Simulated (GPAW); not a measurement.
```json
{"subject": "STM contrast on 1T-HgBrI monolayer", "lattice_ang": [[4.2751, 0.0, 0.0], [-2.1376, 3.7024, 0.0], [0.0, 0.0, 17.3156]], "atoms": [["I", 0.6667, 0.3333, 0.4043], ["Hg", 0.0, 0.0, 0.5065], ["Br", 0.3333, 0.6667, 0.5957]], "method": "GPAW, PAW setups; slab in vacuum (and 1 further level or step)", "program": "GPAW 26.7.0", "settings_of_one_run": "mode pw, cutoff 400 eV, PBE, k mesh (9, 9), fermi-dirac smearing, smearing width 0.05 eV, nbands 160, dipole on, probe 4.8 Å, height 3 Å, vac 7 Å, STM (-2, -1, 1.5) V", "cost": "2 runs, 9.4 min in all on 1 thread of Intel Xeon Platinum 8375C at 2.90GHz (Ice Lake), shared host (the runs of this entry)", "notes": "The levels nearest the Fermi level on the mesh lie 1.72 eV apart, so the slab is gapped there: the smearing puts the Fermi level inside the gap, and from either face the ionisation energy is the work function plus 0.87 eV. Both are Kohn-Sham levels on the mesh, and semilocal gaps are too small, so the affinity tends to come out too large and the ionisation energy too small. The images are of Tersoff-Hamann type: an s-wave tip, no tip-sample forces, heights closer than in a microscope. The relaxation of atoms and cell ran in a fully periodic cell without the dipole layer, so the atoms of this polar layer felt a small spurious field. The layer’s cell and atoms come from the relaxation; spin-orbit coupling and temperature are left out.", "results": {"work_function_upper_and_lower_face_fermi_level_placed_in_the_gap_by_the_smearing": "5.802 and 5.327 eV", "ionisation_energy_from_the_upper_face_highest_filled_level_on_the_mesh": "6.67 eV", "electron_affinity_from_the_upper_face_lowest_empty_kohn_sham_level_on_the_mesh": "4.95 eV", "dipole_along_the_normal": "-0.0416 e Å", "corrugation_at_minus_2_v": "0.743 Å", "corrugation_at_1p5_v": "0.425 Å"}}
```

[Logs are printed without paths, hosts, clocks, repeated set-up lines and the standing remarks that a program may print on its own settings, such as how far it seeks lower states.]

[Hosts, paths, dates, database ids (printed as entryN), source tags and the programs' standing remarks are cut or masked in the printed files.]
